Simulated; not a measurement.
# Stretching the linear Ho chain, moments started antiparallel

Wanted: energy, moment and open channels of the linear Ho chain, moments started antiparallel from 12 % compression to 30 % stretch.

Method: DFT PBE, plane waves, PAW; relaxation of a chain's period, in the first sound run; inputs show where later runs differ.

In doubt: a part-filled 4f shell, where there is one, can sit in one of many states, so energies may not be the lowest and differences between runs may mislead; derivatives with an open 4f shell can jump between states, which bears on forces and vibrations.

### Step 1. The structure

The cell holds 2 atoms: 2 Ho. Cell: a = 7.500 Å, b = 7.500 Å, c = 7.296 Å, α = 90.0°, β = 90.0°, γ = 90.0°. Vacuum lies along a and b. The structure's axis is c.

### Step 2. Relaxation of atoms and period

Band widths follow the bond lengths, so the chain is relaxed first. The atoms and the third cell vector are free; the box across stays fixed as vacuum. Moments are seeded so that a magnetic state can form if it lies lower. A Fermi-Dirac smearing is set since the result may be a metal. The pressure printed is a third of the stress's trace over the whole box, vacuum included; only the stress along the axis is relaxed.

File input.yaml:

```yaml
crystal:
  lattice:
    - [7.5, 0.0, 0.0]
    - [0.0, 7.5, 0.0]
    - [0.0, 0.0, 7.296]
  atoms:
    - { symbol: Ho, position: [0.5, 0.5, 0.0], spin: 4.0 }
    - { symbol: Ho, position: [0.5, 0.5, 0.5], spin: -4.0 }
magnetization:
  spin_polarized: true
kpoints:
  mp_grid: { grid: [1, 1, 11] }
scf:
  occupations: { method: fermi_dirac, width: 0.05 }
hamiltonian:
  xc: pbe
relax:
  cell: { fix: [a, b, alpha, beta, gamma] }
  max_steps: 60
```

Command:

```console
dft run input.yaml --threads 4 --pin off --max-ram 8192MiB --backend cpu --events-out ev --progress --plain --runs-dir out
```

Numbers of over 12 decimals in the logs are rounded to 6 here.

Output:

```text
Engine: dft, aarch64-unknown-linux-gnu
Pseudopotentials: kind: paw
Pseudopotential: Ho, paw, valence charge 21, recommended cutoff 420 eV (normal), Ho.paw
Functional definition: PBE
  parameter kappa = 0.804
  parameter beta = 0.066725
  exchange = pbe_x(kappa = kappa, mu = beta*pi^2/3)
  correlation = pbe_c(beta = beta)
Crystal: 2 atoms, lattice volume = 410.400 Å³
Basis set: ecut = 420 eV, 8049 PW (Γ), exchange–correlation on 108×108×100 points (8 copies of the dense FFT grid, shifted against one another)
Bands: 30, of which v1, the nominal top of the filled ones, is band 21 counted from 1 (20 counted from 0)
Symmetry: 16 space group operations
Space group: P4/mmm (ITA 123), of the structure as read, at distance tolerance 7.4e-5 Å
Magnetic group: BNS 123.348 (UNI 1008), of the structure as read, at distance tolerance 7.4e-5 Å
k-points: 6 of 11
Non-local potential: Ho, projectors of the file, l = 0: 3, l = 1: 2, l = 2: 2, l = 3: 3
PAW form: soft (Blöchl's): semilocal exchange-correlation on the pseudo side does not see the compensation charge
PAW one-centre angular grid: Ho, 590 points (default); XC on 64 Gauss nodes
Initial density: superposition of atomic densities (neutral atoms: chi_scale 0, normalization atom)
Starting moments: Σ|m| = 8 μB on 2 of 2 sites
Starting magnetic order: antiferromagnet; a translation exchanges its spin sublattices: spin-degenerate at every k-point
Initial wavefunctions: pseudopotential atomic-orbital guess
Functional: x = pbe(κ = 0.804, μ = 0.219515), c = pbe(β = 0.066725)
iter 1 solved again at ethr=2.36e-3 eV; its pass at ethr=3.10e-3 eV (dr2=9.92e-1 eV) is discarded
SCF iter   1: F=—  HF=-22632.812935 eV  |F-HF|=—  |Δ(HF+E_count)|=         —  Δρ=7.60e-3 (↑7.60e-3 ↓7.60e-3)  dr2=9.93e-1  dr2_m=6.31e-2  M=0.000 μB ∫|m|=7.457 μB  β_m=0.30  ethr=2.36e-3  ⟨swp⟩=1.2  Hψ=932  notcnv=0
Mixer restart at iter 1: flushing history
preconditioner: auto → LDOS  [metal: Δε(μ)=0.001 eV  Ē_g=2.150 eV  σ=0.050 eV  W_gap=0.01  n_scr=32 (ndim 8)  ℏωp=9.3 eV  f_vac=0.572  D(μ)=47.84/eV (n_scr^D=682)]
spin=Collinear: LDOS preconditioning applied to the charge; magnetization (m = ρ↑ − ρ↓) channel mixes plain (no charge-response kernel on spin).
SCF iter   2: F=—  HF=-22633.293856 eV  |F-HF|=—  |Δ(HF+E_count)|=   4.81e-1  Δρ=6.03e-3 (↑6.03e-3 ↓6.03e-3)  dr2=3.73e-1  dr2_m=5.94e-2  M=0.000 μB ∫|m|=7.421 μB  β_m=0.65  ethr=2.36e-3  ⟨swp⟩=3.8  Hψ=340  notcnv=0
SCF iter   3: F=—  HF=-22634.126558 eV  |F-HF|=—  |Δ(HF+E_count)|=   8.33e-1  Δρ=3.73e-3 (↑3.73e-3 ↓3.73e-3)  dr2=2.96e-2  dr2_m=3.57e-2  M=0.000 μB ∫|m|=7.199 μB  β_m=0.73  ethr=8.89e-4  ⟨swp⟩=3.3  Hψ=360  notcnv=0
SCF iter   4: F=—  HF=-22634.583294 eV  |F-HF|=—  |Δ(HF+E_count)|=         —  Δρ=3.72e-3 (↑3.72e-3 ↓3.72e-3)  dr2=2.15e-2  dr2_m=3.90e-2  M=0.000 μB ∫|m|=7.073 μB  β_m=1.00  ethr=7.05e-5  ⟨swp⟩=3.5  Hψ=480  notcnv=0
Mixer restart at iter 4: flushing history
SCF iter   5: F=—  HF=-22634.571995 eV  |F-HF|=—  |Δ(HF+E_count)|=   1.13e-2  Δρ=3.25e-3 (↑3.25e-3 ↓3.25e-3)  dr2=3.04e-2  dr2_m=2.77e-2  M=0.000 μB ∫|m|=6.891 μB  β_m=0.73  ethr=1.19e-4  ⟨swp⟩=3.7  Hψ=438  notcnv=0
SCF iter   6: F=—  HF=-22634.668520 eV  |F-HF|=—  |Δ(HF+E_count)|=   9.65e-2  Δρ=2.42e-3 (↑2.42e-3 ↓2.42e-3)  dr2=6.10e-2  dr2_m=5.72e-3  M=0.000 μB ∫|m|=6.886 μB  β_m=0.63  ethr=7.24e-5  ⟨swp⟩=6.5  Hψ=535  notcnv=0  defer=1
SCF iter   7: F=—  HF=-22634.624110 eV  |F-HF|=—  |Δ(HF+E_count)|=   4.44e-2  Δρ=1.87e-3 (↑1.87e-3 ↓1.87e-3)  dr2=5.98e-3  dr2_m=1.11e-2  M=0.000 μB ∫|m|=6.820 μB  β_m=0.17  ethr=7.24e-5  ⟨swp⟩=3.5  Hψ=446  notcnv=0
SCF iter   8: F=—  HF=-22634.638410 eV  |F-HF|=—  |Δ(HF+E_count)|=   1.43e-2  Δρ=1.38e-3 (↑1.38e-3 ↓1.38e-3)  dr2=2.42e-3  dr2_m=6.63e-3  M=0.000 μB ∫|m|=6.796 μB  β_m=0.63  ethr=1.42e-5  ⟨swp⟩=3.0  Hψ=366  notcnv=0
SCF iter   9: F=—  HF=-22634.664297 eV  |F-HF|=—  |Δ(HF+E_count)|=   2.59e-2  Δρ=1.36e-4 (↑1.36e-4 ↓1.36e-4)  dr2=7.17e-5  dr2_m=5.85e-5  M=0.000 μB ∫|m|=6.669 μB  β_m=0.54  ethr=5.77e-6  ⟨swp⟩=4.5  Hψ=518  notcnv=0
SCF iter  10: F=—  HF=-22634.664333 eV  |F-HF|=—  |Δ(HF+E_count)|=   3.56e-5  Δρ=6.11e-5 (↑6.11e-5 ↓6.11e-5)  dr2=5.16e-5  dr2_m=1.93e-6  M=0.000 μB ∫|m|=6.660 μB  β_m=0.77  ethr=1.71e-7  ⟨swp⟩=2.2  Hψ=379  notcnv=0
SCF iter  11: F=—  HF=-22634.664431 eV  |F-HF|=—  |Δ(HF+E_count)|=   9.77e-5  Δρ=1.74e-5 (↑1.74e-5 ↓1.74e-5)  dr2=3.31e-6  dr2_m=2.76e-7  M=0.000 μB ∫|m|=6.658 μB  β_m=0.81  ethr=1.23e-7  ⟨swp⟩=2.0  Hψ=323  notcnv=0
SCF iter  12: F=—  HF=-22634.664443 eV  |F-HF|=—  |Δ(HF+E_count)|=   1.25e-5  Δρ=8.60e-6 (↑8.60e-6 ↓8.60e-6)  dr2=7.27e-7  dr2_m=1.13e-7  M=0.000 μB ∫|m|=6.658 μB  β_m=0.90  ethr=7.88e-9  ⟨swp⟩=3.5  Hψ=381  notcnv=0
SCF iter  13: F=—  HF=-22634.664445 eV  |F-HF|=—  |Δ(HF+E_count)|=   1.92e-6  Δρ=4.75e-6 (↑4.75e-6 ↓4.75e-6)  dr2=2.80e-7  dr2_m=3.06e-8  M=0.000 μB ∫|m|=6.656 μB  β_m=0.95  ethr=1.73e-9  ⟨swp⟩=2.3  Hψ=324  notcnv=0
SCF iter  14: F=—  HF=-22634.664446 eV  |F-HF|=—  |Δ(HF+E_count)|=   5.84e-7  Δρ=2.10e-6 (↑2.10e-6 ↓2.10e-6)  dr2=2.69e-8  dr2_m=1.09e-8  M=0.000 μB ∫|m|=6.655 μB  β_m=0.86  ethr=6.66e-10  ⟨swp⟩=2.7  Hψ=308  notcnv=0
SCF iter  15: F=-22634.664446 eV  HF=-22634.664446 eV  |F-HF|=5.19e-9  |Δ(HF+E_count)|=   4.94e-8  Δρ=1.52e-6 (↑1.52e-6 ↓1.52e-6)  dr2=1.06e-8  dr2_m=4.67e-9  M=0.000 μB ∫|m|=6.655 μB  ethr=6.41e-11  ⟨swp⟩=3.3  Hψ=701  notcnv=0
SCF 1 converged in 15 iterations: F = -22634.664446 eV  dr2 = 1.06e-8
  greatest PAW one-centre occupation: 1.004 electrons in one spin orbital (limit 2), on the Ho atom at site 1 (counted from 0), in its partial waves of l = 0
relax step   1: F+E_penalty+E_count = -22634.66444567 eV  Δ(F+E_penalty+E_count) = +0.000e0 eV  max|allowed force component| = 0.000e0 eV/Å  Δτ_max = 0.0000 Å  P = +0.052 GPa  Ω = 410.400 Å³  fix = [a, b, alpha, beta, gamma]  reactions: a -0.643, b -0.643 GPa  (15 SCF iters, dr2 threshold 1.00e-7 eV, accepted)
Crystal: 2 atoms, lattice volume = 420.502 Å³
Basis set: ecut = 420 eV, 8257 PW (Γ), exchange–correlation on 108×108×100 points (8 copies of the dense FFT grid, shifted against one another)
Initial density: handed on by an earlier stage of this run
Starting moments: Σ|m| = 8 μB on 2 of 2 sites; this step starts from the density that it was given
Initial wavefunctions: those handed on with the density
iter 1 solved again at ethr=2.55e-5 eV; its pass at ethr=3.10e-3 eV (dr2=1.07e-2 eV) is discarded
[...]
relax step   7: F+E_penalty+E_count = -22635.00142012 eV  Δ(F+E_penalty+E_count) = -1.374e-2 eV  max|allowed force component| = 0.000e0 eV/Å  Δτ_max = 0.0000 Å  P = -0.369 GPa  Ω = 483.712 Å³  fix = [a, b, alpha, beta, gamma]  reactions: a -0.591, b -0.591 GPa  stress off target by 7.50e-2 GPa on what of the cell is left free  SCF on the basis re-selected at this cell (its energy is not comparable with the rows above)  (24 SCF iters)
[...]
relax step   8: F+E_penalty+E_count = -22635.00228150 eV  Δ(F+E_penalty+E_count) = -8.614e-4 eV  max|allowed force component| = 0.000e0 eV/Å  Δτ_max = 0.0000 Å  P = -0.384 GPa  Ω = 488.188 Å³  energy of the carried Pulay correction = -5.190e-4 eV  fix = [a, b, alpha, beta, gamma]  reactions: a -0.588, b -0.588 GPa  (10 SCF iters, dr2 threshold 1.41e-8 eV, accepted)
[...]
relax step   9: F+E_penalty+E_count = -22635.00220913 eV  Δ(F+E_penalty+E_count) = +7.237e-5 eV  max|allowed force component| = 1.173e-45 eV/Å  Δτ_max = 0.0000 Å  P = -0.391 GPa  Ω = 490.369 Å³  energy of the carried Pulay correction = -7.691e-4 eV  fix = [a, b, alpha, beta, gamma]  reactions: a -0.587, b -0.587 GPa  (15 SCF iters, accepted)
iter 1 solved again at ethr=2.54e-6 eV; its pass at ethr=3.10e-3 eV (dr2=1.07e-3 eV) is discarded
SCF iter   1: F=—  HF=-22635.001911 eV  |F-HF|=—  |Δ(HF+E_count)|=         —  Δρ=1.16e-5 (↑1.16e-5 ↓1.16e-5)  dr2=5.50e-7  dr2_m=7.89e-8  M=0.000 μB ∫|m|=6.201 μB  β_m=0.65  ethr=2.54e-6  ⟨swp⟩=3.7  Hψ=1305  notcnv=0
eigensolver tolerance schedule: the retry pair's looser diagonalisation over-reported the residual by 1940.42 of it (diagonalisation noise at an unbounded share of the residual, at the tolerance the schedule requests for it); recorded, not acted on — ethr = c·dr2/N_el stays at c = 1.0e-1
preconditioner: auto → Resta (q_TF=auto, 1.811 Å⁻¹)  ε∞=15.4  [insulator: Δε(μ)=0.337 eV  Ē_g=2.255 eV  σ=0.050 eV  W_gap=0.85  n_scr=40 (ndim 8)  ℏωp=8.6 eV  f_vac=0.568  D(μ)=1.34/eV (n_scr^D=0)  ε∞_Penn≈15.4]
spin=Collinear: Resta preconditioning applied to the charge; magnetization (m = ρ↑ − ρ↓) channel mixes plain (no charge-response kernel on spin).
SCF iter   2: F=—  HF=-22635.002788 eV  |F-HF|=—  |Δ(HF+E_count)|=   8.77e-4  Δρ=8.86e-6 (↑8.86e-6 ↓8.86e-6)  dr2=9.81e-7  dr2_m=1.19e-8  M=0.000 μB ∫|m|=6.201 μB  β_m=0.58  ethr=1.31e-9  ⟨swp⟩=4.7  Hψ=498  notcnv=0
SCF iter   3: F=—  HF=-22635.002964 eV  |F-HF|=—  |Δ(HF+E_count)|=   1.76e-4  Δρ=2.84e-6 (↑2.84e-6 ↓2.84e-6)  dr2=6.89e-8  dr2_m=2.12e-9  M=0.000 μB ∫|m|=6.201 μB  β_m=0.51  ethr=1.31e-9  ⟨swp⟩=2.8  Hψ=342  notcnv=0
SCF iter   4: F=—  HF=-22635.003022 eV  |F-HF|=—  |Δ(HF+E_count)|=   5.81e-5  Δρ=6.25e-7 (↑6.25e-7 ↓6.25e-7)  dr2=7.37e-9  dr2_m=8.27e-10  M=0.000 μB ∫|m|=6.201 μB  β_m=0.56  ethr=1.64e-10  ⟨swp⟩=3.0  Hψ=353  notcnv=0
SCF iter   5: F=—  HF=-22635.003023 eV  |F-HF|=—  |Δ(HF+E_count)|=   1.20e-6  Δρ=5.29e-7 (↑5.29e-7 ↓5.29e-7)  dr2=3.92e-9  dr2_m=7.44e-10  M=0.000 μB ∫|m|=6.201 μB  β_m=0.78  ethr=1.76e-11  ⟨swp⟩=2.0  Hψ=313  notcnv=0
SCF iter   6: F=—  HF=-22635.003024 eV  |F-HF|=—  |Δ(HF+E_count)|=   3.60e-7  Δρ=4.74e-7 (↑4.74e-7 ↓4.74e-7)  dr2=2.79e-9  dr2_m=5.71e-10  M=0.000 μB ∫|m|=6.201 μB  β_m=0.89  ethr=9.33e-12  ⟨swp⟩=3.0  Hψ=343  notcnv=0
SCF iter   7: F=—  HF=-22635.003024 eV  |F-HF|=—  |Δ(HF+E_count)|=   3.66e-7  Δρ=1.53e-7 (↑1.53e-7 ↓1.53e-7)  dr2=8.12e-10  dr2_m=4.01e-12  M=0.000 μB ∫|m|=6.201 μB  β_m=0.92  ethr=6.64e-12  ⟨swp⟩=3.0  Hψ=364  notcnv=0
SCF iter   8: F=—  HF=-22635.003022 eV  |F-HF|=—  |Δ(HF+E_count)|=   1.68e-6  Δρ=1.36e-7 (↑1.36e-7 ↓1.36e-7)  dr2=3.10e-10  dr2_m=4.47e-11  M=0.000 μB ∫|m|=6.201 μB  β_m=0.78  ethr=1.93e-12  ⟨swp⟩=4.7  Hψ=455  notcnv=0
SCF iter   9: F=—  HF=-22635.003023 eV  |F-HF|=—  |Δ(HF+E_count)|=   7.23e-8  Δρ=1.04e-7 (↑1.04e-7 ↓1.04e-7)  dr2=2.43e-10  dr2_m=2.41e-11  M=0.000 μB ∫|m|=6.201 μB  β_m=0.89  ethr=1.00e-12  ⟨swp⟩=2.8  Hψ=271  notcnv=0
SCF iter  10: F=—  HF=-22635.003023 eV  |F-HF|=—  |Δ(HF+E_count)|=   1.56e-7  Δρ=2.25e-8 (↑2.25e-8 ↓2.25e-8)  dr2=3.14e-11  dr2_m=5.78e-13  M=0.000 μB ∫|m|=6.201 μB  β_m=0.94  ethr=1.00e-12  ⟨swp⟩=3.2  Hψ=323  notcnv=0
SCF iter  11: F=—  HF=-22635.003023 eV  |F-HF|=—  |Δ(HF+E_count)|=   2.54e-9  Δρ=1.76e-8 (↑1.76e-8 ↓1.76e-8)  dr2=6.50e-12  dr2_m=2.96e-13  M=0.000 μB ∫|m|=6.201 μB  β_m=0.97  ethr=1.00e-12  ⟨swp⟩=3.0  Hψ=273  notcnv=0
SCF iter  12: F=—  HF=-22635.003023 eV  |F-HF|=—  |Δ(HF+E_count)|=   1.41e-9  Δρ=1.39e-8 (↑1.39e-8 ↓1.39e-8)  dr2=2.04e-12  dr2_m=3.56e-13  M=0.000 μB ∫|m|=6.201 μB  β_m=0.97  ethr=1.00e-12  ⟨swp⟩=2.0  Hψ=247  notcnv=0
SCF iter  13: F=-22635.003023 eV  HF=-22635.003023 eV  |F-HF|=5.09e-11  |Δ(HF+E_count)|=  7.28e-12  Δρ=1.37e-8 (↑1.37e-8 ↓1.37e-8)  dr2=1.86e-12  dr2_m=4.43e-13  M=0.000 μB ∫|m|=6.201 μB  ethr=1.00e-12  ⟨swp⟩=4.5  Hψ=776  notcnv=0
SCF 10 converged in 13 iterations: F = -22635.003023 eV  dr2 = 1.86e-12
relax step  10: F+E_penalty+E_count = -22635.00302268 eV  Δ(F+E_penalty+E_count) = -8.136e-4 eV  max|allowed force component| = 1.173e-45 eV/Å  Δτ_max = 0.0000 Å  P = -0.390 GPa  Ω = 490.369 Å³  fix = [a, b, alpha, beta, gamma]  reactions: a -0.586, b -0.586 GPa  stress off target by 3.18e-3 GPa on what of the cell is left free  SCF on the basis re-selected at this cell (its energy is not comparable with the rows above)  (13 SCF iters)
basis re-selected at this cell: Δ(F+E_penalty+E_count) = -8.136e-4 eV, ΔP = +0.001 GPa vs the last step (what re-selecting the basis moved, of the pressure what is left beyond the Pulay correction that the steps carried, after the strain that the cell walked since its last selection, with what the two solves' SCF thresholds leave and, on support functions, any second-order correction that the steps lacked; it is no m [...]
SCF converged after 13 iterations
Magnetization: 0.0000 μB (21.0000 up, 21.0000 down)
Absolute magnetization: 6.1842 μB (∫|ρ↑−ρ↓|, with the PAW one-centre terms)
Spin contamination: 3.0290 ħ² per cell (⟨S²⟩ above its minimum at these occupations)
Per-site moments (μB) at R_I (Å): [(3.068760, 1.798021), (-3.068760, 1.798021)]
Free energy (F): -22635.003023 eV
Harris-Foulkes:  -22635.003023 eV  (|F-HF|=5.09e-11)
Internal energy: -22634.985764 eV  (E = F + TS)
E sigma→0 (E₀):  -22634.994393 eV
Entropy (-TS):   -0.017259 eV (-8.629 meV/atom)
Fermi energy:    -0.021143 eV
--- Per-component energies (eV) ---
  E_band       = -520.271856
  E_kinetic    = 697.589557
  E_local      = -13707.509296  (includes V_loc(G=0)·N_el)
  E_nonlocal   = 1338.336896
  E_hartree    = 6032.540139
  E_xc         = -365.444599
  E_vxc        = -415.407122  (∫ρ·V_xc dr)
  E_paw        = -14055.617071  (= ΣΔE_a)
  E_vpaw       = -498.362058  (= ΣTr[D̂ρ^β])
  E_aug_tail   = 0.000075  (compensation charges beyond the density's cutoff)
  E_ewald      = -2574.881464
  E_smearing   = -0.017259  (= −TS)
  E_closure    = 0.000000  (closes the sum)
  Σ components = -22635.003023   (vs F -22635.003023, Δ=0.00e0)
--- Forces (eV/Å), atoms counted from 1 ---
  atom   1  Ho     0.00000000    -0.00000000    -0.00000000
  atom   2  Ho     0.00000000    -0.00000000    -0.00000000
  max |Σ_I F_I| component: 1.26e-28 eV/Å
--- Stress (GPa, compression-positive) ---
       -0.586269       0.000000      -0.000000
        0.000000      -0.586269       0.000000
       -0.000000       0.000000       0.003175
  P = ⅓ Tr σ = -0.3898 GPa (-3.898 kbar)
--- Relaxed structure (8 steps of the walk, 8 accepted, 2 SCFs on fresh bases) ---
  F+E_penalty+E_count = -22635.00302268 eV   max|allowed force component| = 1.173e-45 eV/Å   (the final SCF, on the basis selected at the relaxed cell)
  cell:  # Å, volume = 490.3695 Å³
    - [7.5, 0.0, 0.0]
    - [0.0, 7.5, 0.0]
    - [0.0, 0.0, 8.717680]
  atoms:
    - { symbol: Ho, position: [0.5, 0.5, 0.0] }
    - { symbol: Ho, position: [0.5, 0.5, 0.5] }
```

It took 27 s on 4 threads of Arm Neoverse V2, shared host; peak memory 0.81 GiB; 100 s of CPU time.

The steps of the relaxation:

```csv
step,energy less that of the first step (eV),largest force component (eV/Å),pressure (GPa),volume (Å³)
1,0.0000,0.0000,0.05,410.40
2,-0.0858,0.0000,0.01,420.50
3,-0.2216,0.0000,-0.13,440.51
4,-0.2965,0.0000,-0.28,460.52
5,-0.3217,0.0000,-0.37,477.97
6,-0.3232,0.0000,-0.40,483.71
7*,-0.3370,0.0000,-0.37,483.71
8,-0.3378,0.0000,-0.38,488.19
9,-0.3378,0.0000,-0.39,490.37
10*,-0.3386,0.0000,-0.39,490.37
```

Relaxation steps marked * repeat the geometry before them on a plane-wave basis chosen anew for their cell, so energy and pressure can jump there.

The run keeps the 16 symmetry operations that it works with, so distortions that break them were not tested.

```csv
cell as run,before,after,change
c (Å),7.296,8.718,+19.5 %
```

Final coordinates:

```cif
data_structure
_symmetry_space_group_name_H-M 'P 1'
_symmetry_Int_Tables_number 1
_cell_length_a 7.5000
_cell_length_b 7.5000
_cell_length_c 8.7177
_cell_angle_alpha 90.000
_cell_angle_beta 90.000
_cell_angle_gamma 90.000
_cell_volume 490.37
loop_
_atom_site_label
_atom_site_type_symbol
_atom_site_fract_x
_atom_site_fract_y
_atom_site_fract_z
_atom_site_occupancy
Ho1 Ho 0.50000 0.50000 0.00000 1
Ho2 Ho 0.50000 0.50000 0.50000 1
```

This step gave:

- energy at zero smearing: -22634.9944 eV
- absolute moment: 6.184 μB
- cell length along the wire: 8.718 Å

Site moment by atom:

```csv
atom,site moment (μB)
Ho1,3.07
Ho2,-3.07
```

The cell's length comes to 8.718 Å with an absolute moment of 6.18 μB a cell. That is +19 % against the start, more than a small adjustment.

The cell grew by 19.5 % in its periodic edges.

(Part 1 of 3 ends here.)

[Logs are printed without paths, hosts, clocks, repeated set-up lines and the standing remarks that a program may print on its own settings, such as how far it seeks lower states.]

[Hosts, paths, dates, database ids (printed as entryN), source tags and the programs' standing remarks are cut or masked in the printed files.]
